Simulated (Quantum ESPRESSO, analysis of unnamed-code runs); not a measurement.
**Vibrations at F_As in BAs (F-43m) from displaced atoms (Quantum ESPRESSO)**

Aim: the highest vibrational modes at F_As in BAs (F-43m), charge +2, from forces under small displacements. Model: a cell of 64 host atoms with 1 As taken out and 1 F put in.

Main program and level: Quantum ESPRESSO 7.5; Quantum ESPRESSO plane-wave DFT, PBE, GBRV 1.5 PBE potentials; relaxation and finite-displacement force constants of a defect supercell.

## Step 1: The starting structure

The cell holds 64 atoms: 32 B, 31 As and 1 F. Cell: a = 9.639 Å, b = 9.639 Å, c = 9.639 Å, α = 90.0°, β = 90.0°, γ = 90.0°. It derives from BAs. Nearest the centre at fractional (0.375, 0.375, 0.375): F8 at 0.01 Å, B12 at 2.08 Å, B57 at 2.08 Å, B34 at 2.08 Å, B19 at 2.08 Å, As15 at 3.40 Å, As23 at 3.40 Å, As21 at 3.41 Å. The cell carries charge +2.

The host's cell was relaxed beforehand at this level; the supercell's shortest repeat is 9.6 Å, and it is sampled at the zone centre.

## Step 2: Relaxation

Harmonic modes want a structure without forces; the start is slightly displaced and has no symmetry.

Contents of pw.in:

```
&CONTROL
  calculation = 'relax'
  prefix = 'pwscf'
  outdir = './tmp'
  pseudo_dir = './pseudo'
  tprnfor = .true.
  disk_io = 'low'
  nstep = 90
  forc_conv_thr = 0.00047
  etot_conv_thr = 0.0001
/
&SYSTEM
  ibrav = 0
  nat = 64
  ntyp = 3
  ecutwfc = 45
  ecutrho = 360
  nbnd = 136
  occupations = 'smearing'
  smearing = 'fd'
  degauss = 0.00073499
  tot_charge = 2
  nosym = .true.
/
&ELECTRONS
  conv_thr = 6d-08
  electron_maxstep = 100
  mixing_beta = 0.5
/
&IONS
  ion_dynamics = 'bfgs'
/
ATOMIC_SPECIES
B     10.8100 b_pbe_v1.4.uspp.F.UPF
As    74.9216 as_pbe_v1.uspp.F.UPF
F     18.9984 f_pbe_v1.4.uspp.F.UPF
CELL_PARAMETERS angstrom
   9.6390034039    0.0000000000    0.0000000000
   0.0000000000    0.0000000000   -9.6390034039
   0.0000000000    9.6390034039    0.0000000000
ATOMIC_POSITIONS crystal
B     -0.0012479476    0.0003864948   -0.0020609376
B      0.0006542874    0.2498292774    0.2517678900
B      0.2491399827   -0.0011651813    0.2487787425
B      0.2525440126    0.2519192783    0.0004244766
As     0.1235087693    0.1246842789    0.3774899137
As     0.1223044908    0.3768101861    0.1248697539
As     0.3740207160    0.1261100422    0.1242405763
F      0.3758611551    0.3759172596    0.3749018270
B      0.0006374692    0.0025568360    0.5012914021
B     -0.0003995176    0.2502694603    0.7484737831
B      0.2479934356    0.0000589569    0.7500321979
B      0.2495263964    0.2506165425    0.4983692404
As     0.1233016985    0.1246501935    0.8728910547
As     0.1232736546    0.3738848624    0.6268211884
As     0.3718910427    0.1267144666    0.6254234808
As     0.3750514429    0.3780943497    0.8750678991
B     -0.0003632469    0.4985029564   -0.0003980547
B     -0.0018385409    0.7517101967    0.2511485242
B      0.2494844526    0.4977455170    0.2486920746
B      0.2508842404    0.7490010642    0.0037842074
As     0.1263149587    0.6259439952    0.3763082518
As     0.1248910233    0.8756171034    0.1271014447
As     0.3752938056    0.6240519510    0.1249669725
As     0.3744321372    0.8746228115    0.3747628979
B      0.0001603223    0.4986060026    0.4986539489
B     -0.0020206672    0.7519957848    0.7481308510
B      0.2515047805    0.5015111049    0.7494388294
B      0.2482321491    0.7516415193    0.5006553548
As     0.1230204205    0.6268622896    0.8759554822
As     0.1244982290    0.8756930209    0.6249894778
As     0.3749158202    0.6258043790    0.6270833692
As     0.3730402946    0.8753186524    0.8721416977
B      0.4994518256    0.0007224470    0.0004125285
B      0.4992551536    0.2508088385    0.2488775047
B      0.7502493412   -0.0001563053    0.2494081037
B      0.7529585847    0.2524526755    0.0007455929
As     0.6276976797    0.1264650062    0.3755412547
As     0.6264115292    0.3759573892    0.1250274753
As     0.8740141477    0.1249251183    0.1234540438
As     0.8766632685    0.3743451230    0.3744941612
B      0.5029188381   -0.0004007504    0.4981098814
B      0.4995231298    0.2515964003    0.7483516095
B      0.7499762136    0.0008272481    0.7506751685
B      0.7500846413    0.2495384981    0.5011238848
As     0.6263518050    0.1242405766    0.8757180135
As     0.6278425668    0.3747985199    0.6259697660
As     0.8761047986    0.1255255286    0.6235696804
As     0.8762343924    0.3725904744    0.8759816161
B      0.5000162979    0.4969697382   -0.0022756416
B      0.5017007352    0.7478589742    0.2483524167
B      0.7500504245    0.5006541453    0.2471772049
B      0.7492080553    0.7512325995    0.0024756421
As     0.6246053264    0.6255897489    0.3745693111
As     0.6235775385    0.8733243009    0.1253409381
As     0.8759710200    0.6267893174    0.1235566468
As     0.8751851440    0.8759806496    0.3739004359
B      0.4973860971    0.4985735779    0.5030353111
B      0.4984844273    0.7479108518    0.7514133364
B      0.7462814309    0.5006037552    0.7491457445
B      0.7510087990    0.7503585921    0.4998109782
As     0.6249091638    0.6216386870    0.8778841037
As     0.6241832769    0.8708099094    0.6235586000
As     0.8734753435    0.6249430727    0.6241076847
As     0.8757520169    0.8743915701    0.8766013619
K_POINTS gamma
```

The run is started by

```console
> OMP_NUM_THREADS=1 mpirun -n 4 pw.x -in pw.in > pw.out
```

What it wrote:

```text
[shortened: banners, details of potentials and solvers, and blank lines are left out]
     gamma-point specific algorithms are used
     bravais-lattice index     =            0
     lattice parameter (alat)  =      18.2151  a.u.
     unit-cell volume          =    6043.5623 (a.u.)^3
     number of atoms/cell      =           64
     number of atomic types    =            3
     number of electrons       =       256.00
     number of Kohn-Sham states=          136
     kinetic-energy cutoff     =      45.0000  Ry
     charge density cutoff     =     360.0000  Ry
     scf convergence threshold =      6.0E-08
     mixing beta               =       0.5000
     number of iterations used =            8  plain     mixing
     energy convergence thresh.=      1.0E-04
     force convergence thresh. =      4.7E-04
     Exchange-correlation=  SLA  PW   PBX  PBC
                           (   1   4   3   4   0   0   0)
     nstep                     =           90
     crystal axes: (cart. coord. in units of alat)
               a(1) = (   1.000000   0.000000   0.000000 )
               a(2) = (   0.000000   0.000000  -1.000000 )
               a(3) = (   0.000000   1.000000   0.000000 )
     PseudoPot. # 1 for B  read from file:
     b_pbe_v1.4.uspp.F.UPF
     Pseudo is Ultrasoft + core correction, Zval =  3.0
     PseudoPot. # 2 for As read from file:
     as_pbe_v1.uspp.F.UPF
     Pseudo is Ultrasoft + core correction, Zval =  5.0
[...]
PseudoPot. # 3 for F  read from file:
     f_pbe_v1.4.uspp.F.UPF
     Pseudo is Ultrasoft, Zval =  7.0
     atomic species   valence    mass     pseudopotential
     B                 3.00    10.81000     B ( 1.00)
     As                5.00    74.92160     As( 1.00)
     F                 7.00    18.99840     F ( 1.00)
     No symmetry found
     site n.     atom                  positions (alat units)
         1        B      tau(   1) = (  -0.0012479  -0.0020609  -0.0003865  )
         2        B      tau(   2) = (   0.0006543   0.2517679  -0.2498293  )
         3        B      tau(   3) = (   0.2491400   0.2487787   0.0011652  )
         4        B      tau(   4) = (   0.2525440   0.0004245  -0.2519193  )
[...]
number of k points=     1  Fermi-Dirac smearing, width (Ry)=  0.0007
                       cart. coord. in units 2pi/alat
        k(    1) = (   0.0000000   0.0000000   0.0000000), wk =   2.0000000
     Dense  grid:   348254 G-vectors     FFT dimensions: ( 120, 120, 120)
     Smooth grid:   123017 G-vectors     FFT dimensions: (  80,  80,  80)
     starting charge     257.9833, renormalised to     256.0000
     Self-consistent Calculation
     iteration #  1     ecut=    45.00 Ry     beta= 0.50
     total energy              =   -1501.25285151 Ry
     estimated scf accuracy    <       4.51448192 Ry
     iteration #  2     ecut=    45.00 Ry     beta= 0.50
     total energy              =   -1501.52846031 Ry
     estimated scf accuracy    <       1.75534515 Ry
     iteration #  3     ecut=    45.00 Ry     beta= 0.50
     total energy              =   -1501.87815546 Ry
     estimated scf accuracy    <       2.17898905 Ry
[...]
c_bands:  3 eigenvalues not converged
[...]
estimated scf accuracy    <       0.00009091 Ry
     iteration # 10     ecut=    45.00 Ry     beta= 0.50
     total energy              =   -1502.11004165 Ry
     estimated scf accuracy    <       0.00003138 Ry
[... 423 further cycles ...]
     iteration #  7     ecut=    45.00 Ry     beta= 0.50
     total energy              =   -1502.27097707 Ry
     estimated scf accuracy    <          1.7E-09 Ry
     iteration #  8     ecut=    45.00 Ry     beta= 0.50
     End of self-consistent calculation
          k = 0.0000 0.0000 0.0000 ( 15516 PWs)   bands (ev):
   -17.1772  -6.9947  -5.7682  -5.7679  -5.7422  -5.7414  -5.7276  -5.4593
    -4.6753  -4.6753  -4.6564  -4.6335  -4.6265  -4.6261  -4.5967  -4.5956
    -4.5670  -4.5666  -4.5270  -4.3281  -4.2766  -4.2761  -4.2757  -3.5593
    -3.0514  -3.0512  -2.9112  -2.8994  -2.8660  -2.8656  -2.8380  -2.8374
[...]
the Fermi energy is     8.0249 ev
!    total energy              =   -1502.27097708 Ry
     estimated scf accuracy    <          2.1E-10 Ry
     smearing contrib. (-TS)   =      -0.00000000 Ry
     internal energy E=F+TS    =   -1502.27097707 Ry
     The total energy is F=E-TS. E is the sum of the following terms:
     one-electron contribution =     156.81529422 Ry
     hartree contribution      =      63.98659303 Ry
     xc contribution           =   -1082.43797114 Ry
     ewald contribution        =    -640.63489319 Ry
     convergence has been achieved in   8 iterations
     Forces acting on atoms (cartesian axes, Ry/au):
     atom    1 type  1   force =    -0.00000782    0.00000644   -0.00003074
     atom    2 type  1   force =     0.00010846   -0.00010958    0.00015068
     atom    3 type  1   force =    -0.00016088    0.00001606   -0.00013828
     atom    4 type  1   force =    -0.00017289   -0.00005913    0.00003191
[...]
Total force =     0.001791     Total SCF correction =     0.000033
     Energy error            =      7.2E-06 Ry
     Gradient error          =      4.8E-04 Ry/Bohr
     number of scf cycles    =  44
     number of bfgs steps    =  43
     energy             old  =   -1502.2709698396 Ry
     energy             new  =   -1502.2709770752 Ry
     CASE: energy            _new < energy            _old
     new trust radius        =       0.0046885270 bohr
     new conv_thr            =       0.0000000006 Ry
ATOMIC_POSITIONS (crystal)
B                0.0001302857        0.0002650857        0.0001688888
B               -0.0007635987        0.2506148224        0.2504768402
B                0.2509726061        0.0003295003        0.2498329576
B                0.2510120900        0.2499845645        0.0002798746
[...]
Self-consistent Calculation
     iteration #  1     ecut=    45.00 Ry     beta= 0.50
     total energy              =   -1502.27098162 Ry
     estimated scf accuracy    <       0.00000170 Ry
     iteration #  2     ecut=    45.00 Ry     beta= 0.50
     total energy              =   -1502.27098173 Ry
     estimated scf accuracy    <       0.00000044 Ry
     iteration #  3     ecut=    45.00 Ry     beta= 0.50
     total energy              =   -1502.27098175 Ry
     estimated scf accuracy    <       0.00000063 Ry
[...]
estimated scf accuracy    <       0.00000004 Ry
     iteration #  6     ecut=    45.00 Ry     beta= 0.50
     total energy              =   -1502.27098186 Ry
     estimated scf accuracy    <          5.0E-09 Ry
     iteration #  7     ecut=    45.00 Ry     beta= 0.50
     total energy              =   -1502.27098186 Ry
     estimated scf accuracy    <          1.0E-09 Ry
     iteration #  8     ecut=    45.00 Ry     beta= 0.50
     End of self-consistent calculation
          k = 0.0000 0.0000 0.0000 ( 15516 PWs)   bands (ev):
   -17.1780  -6.9947  -5.7681  -5.7679  -5.7423  -5.7414  -5.7274  -5.4591
    -4.6751  -4.6750  -4.6562  -4.6336  -4.6266  -4.6262  -4.5967  -4.5956
    -4.5669  -4.5666  -4.5270  -4.3283  -4.2766  -4.2763  -4.2759  -3.5590
    -3.0511  -3.0510  -2.9113  -2.8994  -2.8661  -2.8656  -2.8380  -2.8376
[...]
the Fermi energy is     8.0248 ev
!    total energy              =   -1502.27098186 Ry
     estimated scf accuracy    <          1.4E-10 Ry
     smearing contrib. (-TS)   =      -0.00000000 Ry
     internal energy E=F+TS    =   -1502.27098186 Ry
     The total energy is F=E-TS. E is the sum of the following terms:
     one-electron contribution =     156.81106372 Ry
     hartree contribution      =      63.98848353 Ry
     xc contribution           =   -1082.43765891 Ry
     ewald contribution        =    -640.63287020 Ry
     convergence has been achieved in   8 iterations
     Forces acting on atoms (cartesian axes, Ry/au):
     atom    1 type  1   force =    -0.00002839    0.00000126   -0.00002718
     atom    2 type  1   force =     0.00003205   -0.00000546    0.00004176
     atom    3 type  1   force =    -0.00023788    0.00009712   -0.00011085
     atom    4 type  1   force =    -0.00020195   -0.00009731   -0.00001807
[...]
Total force =     0.001491     Total SCF correction =     0.000027
     Energy error            =      4.8E-06 Ry
     Gradient error          =      4.2E-04 Ry/Bohr
     bfgs converged in  45 scf cycles and  44 bfgs steps
     (criteria: energy <  1.0E-04 Ry, force <  4.7E-04 Ry/Bohr)
     End of BFGS Geometry Optimization
     Final energy             =   -1502.2709818642 Ry
Begin final coordinates
ATOMIC_POSITIONS (crystal)
B                0.0001302857        0.0002650857        0.0001688888
B               -0.0007635987        0.2506148224        0.2504768402
B                0.2509726061        0.0003295003        0.2498329576
B                0.2510120900        0.2499845645        0.0002798746
[...]
End final coordinates
   JOB DONE.
```

Wall time 24 min (4 MPI ranks of Arm Neoverse V2, shared host); peak memory 2 GiB.

The steps of the relaxation (22 of 45):

```
step  energy less that of the first step (eV)
   0                                   0.0000
   2                                  -0.6375
   4                                  -0.7322
   6                                  -0.7913
   8                                  -0.8210
  10                                  -0.8388
  13                                  -0.9177
  15                                  -1.0414
  17                                  -1.1480
  19                                  -1.3812
  21                                  -1.5873
  23                                  -1.8631
  25                                  -1.9916
  27                                  -2.0953
  29                                  -2.1374
  31                                  -2.1677
  34                                  -2.1855
  36                                  -2.1878
  38                                  -2.1886
  40                                  -2.1891
  42                                  -2.1894
  44                                  -2.1896
```

The atoms that moved most (Å):

```
atom      dx      dy      dz  length
  F8   0.399  -0.419   0.423   0.717
 B12  -0.208   0.227   0.186   0.359
 B19  -0.208  -0.170  -0.234   0.356
 B57   0.205   0.181  -0.226   0.355
As14   0.006  -0.009  -0.061   0.062
As62  -0.007   0.013  -0.056   0.058
 B20  -0.015  -0.046  -0.028   0.055
As31  -0.050  -0.012  -0.002   0.051
```

From the first step to the last the energy fell by 2.190 eV, and the largest move was 0.72 Å (F8).

## Step 3: Displaced atoms

Forces at +u and −u give one row of force constants by a central difference; the threshold is tighter, since small differences of forces are read.

5 atoms, the light atom and those nearest to it (F8, B12, B19, B34 and B57) are moved by ±0.015 Å along x, y and z, one at a time: 30 runs. The first:

Contents of pw.in:

```
&CONTROL
  calculation = 'scf'
  prefix = 'pwscf'
  outdir = './tmp'
  pseudo_dir = './pseudo'
  tprnfor = .true.
  disk_io = 'low'
/
&SYSTEM
  ibrav = 0
  nat = 64
  ntyp = 3
  ecutwfc = 45
  ecutrho = 360
  nbnd = 136
  occupations = 'smearing'
  smearing = 'fd'
  degauss = 0.00073499
  tot_charge = 2
  nosym = .true.
/
&ELECTRONS
  conv_thr = 1d-09
  electron_maxstep = 100
  mixing_beta = 0.5
  startingpot = 'file'
  startingwfc = 'file'
/
ATOMIC_SPECIES
B     10.8100 b_pbe_v1.4.uspp.F.UPF
As    74.9216 as_pbe_v1.uspp.F.UPF
F     18.9984 f_pbe_v1.4.uspp.F.UPF
CELL_PARAMETERS angstrom
   9.6390034039    0.0000000000    0.0000000000
   0.0000000000    0.0000000000   -9.6390034039
   0.0000000000    9.6390034039    0.0000000000
ATOMIC_POSITIONS crystal
B      0.0001302857    0.0002650857    0.0001688888
B     -0.0007635987    0.2506148224    0.2504768402
[... 5 atom lines left out ...]
F      0.4188502498    0.3320692733    0.3314349841
[... 3 atom lines left out ...]
B      0.2279474711    0.2313124226    0.5218714858
[... 6 atom lines left out ...]
B      0.2279561593    0.5220533760    0.2310998782
[... 14 atom lines left out ...]
B      0.5023464898    0.2474877219    0.2472015268
[... 11 atom lines left out ...]
As     0.6232486019    0.3750527538    0.6259915925
[... 10 atom lines left out ...]
B      0.5186512935    0.5220156758    0.5218567854
[... 6 atom lines left out ...]
As     0.8739740205    0.8760181375    0.8758325670
K_POINTS gamma
```

What it wrote:

```text
[shortened: banners, details of potentials and solvers, and blank lines are left out]
[banner, memory and clock lines left out]
     gamma-point specific algorithms are used
     bravais-lattice index     =            0
     lattice parameter (alat)  =      18.2151  a.u.
     unit-cell volume          =    6043.5623 (a.u.)^3
     number of atoms/cell      =           64
     number of atomic types    =            3
     number of electrons       =       256.00
     number of Kohn-Sham states=          136
     kinetic-energy cutoff     =      45.0000  Ry
     charge density cutoff     =     360.0000  Ry
     scf convergence threshold =      1.0E-09
     mixing beta               =       0.5000
     number of iterations used =            8  plain     mixing
     Exchange-correlation=  SLA  PW   PBX  PBC
                           (   1   4   3   4   0   0   0)
     crystal axes: (cart. coord. in units of alat)
               a(1) = (   1.000000   0.000000   0.000000 )
[...]
The initial density is read from file :
     ./tmp/pwscf.save/charge-density
     Self-consistent Calculation
     iteration #  1     ecut=    45.00 Ry     beta= 0.50
     total energy              =   -1502.26138310 Ry
     estimated scf accuracy    <       0.04850766 Ry
     iteration #  2     ecut=    45.00 Ry     beta= 0.50
[...]
total energy              =   -1502.27090915 Ry
     estimated scf accuracy    <          5.6E-09 Ry
     iteration # 14     ecut=    45.00 Ry     beta= 0.50
[...]
k = 0.0000 0.0000 0.0000 ( 15516 PWs)   bands (ev):
   -17.2483  -6.9946  -5.7681  -5.7680  -5.7424  -5.7413  -5.7268  -5.4591
[...]
the Fermi energy is     8.0251 ev
!    total energy              =   -1502.27090915 Ry
     estimated scf accuracy    <          7.7E-10 Ry
[...]
convergence has been achieved in  14 iterations
     Forces acting on atoms (cartesian axes, Ry/au):
     atom    1 type  1   force =    -0.00002178   -0.00003321    0.00000764
[...]
Total force =     0.011070     Total SCF correction =     0.000073
```

The job ended after 41 s (4 MPI ranks; peak memory 2 GiB).

Force on B34 when it is itself moved (eV/Å):

```
move       Fx       Fy       Fz
  −x   0.2982  -0.0490   0.0536
  +x  -0.2925   0.0509  -0.0462
  −y  -0.0460   0.2962  -0.0462
  +y   0.0539  -0.2919   0.0534
  −z   0.0539  -0.0488   0.2971
  +z  -0.0459   0.0508  -0.2921
```

The 30 runs took 19 min together.

## Step 4: The modes

The force constants among the moved atoms are symmetrised, corrected on the diagonal by the sum over all atoms, weighted by the masses and diagonalised.

Frequencies (cm⁻¹): 177, 178, 311, 343, 364, 364, 645, 646, 705, 706, 706, 719, 719, 721, 954.

The highest, neighbours within 1.3 cm⁻¹ together:

```
mode (cm⁻¹)  modes  mostly on  share
        954      1        B34   0.69
        721      1  3 B atoms   1.00
        719      2  3 B atoms   1.00
        706      3  3 B atoms   1.00
        645      2        B34   0.98
        364      2  3 B atoms   1.00
        343      1  4 B atoms   0.88
```

## Step 5: What came out

```yaml
atoms_displaced: 5
highest_modes: 954, 721, 719 (2 modes), 706 (3 modes) cm⁻¹
highest_mode_lies_on: B34, share 0.69
```

The highest mode lies at 954 cm⁻¹, with a share of 0.69 on B34. In the relaxed cell the nearest neighbours of B34 are F8 at 1.41 Å, As7 at 2.10 Å and As38 at 2.10 Å. The host's spectrum isn't part of this session; modes inside it are discrete here only because the other atoms are held. The runs told in this session's steps took 43 min of wall time together, on 4 MPI ranks. Limits: harmonic modes at zero temperature, one cell at the zone centre, and PBE's own bond lengths, which move frequencies by a few per cent; hydrogen in a bridge or a short hydrogen bond is strongly anharmonic, and modes on the outer displaced atoms depend on the cut.

[Logs are printed without paths, hosts, clocks, repeated set-up lines and the standing remarks that a program may print on its own settings, such as how far it seeks lower states.]

[Hosts, paths, dates, database ids (printed as entryN), source tags and the programs' standing remarks are cut or masked in the printed files.]
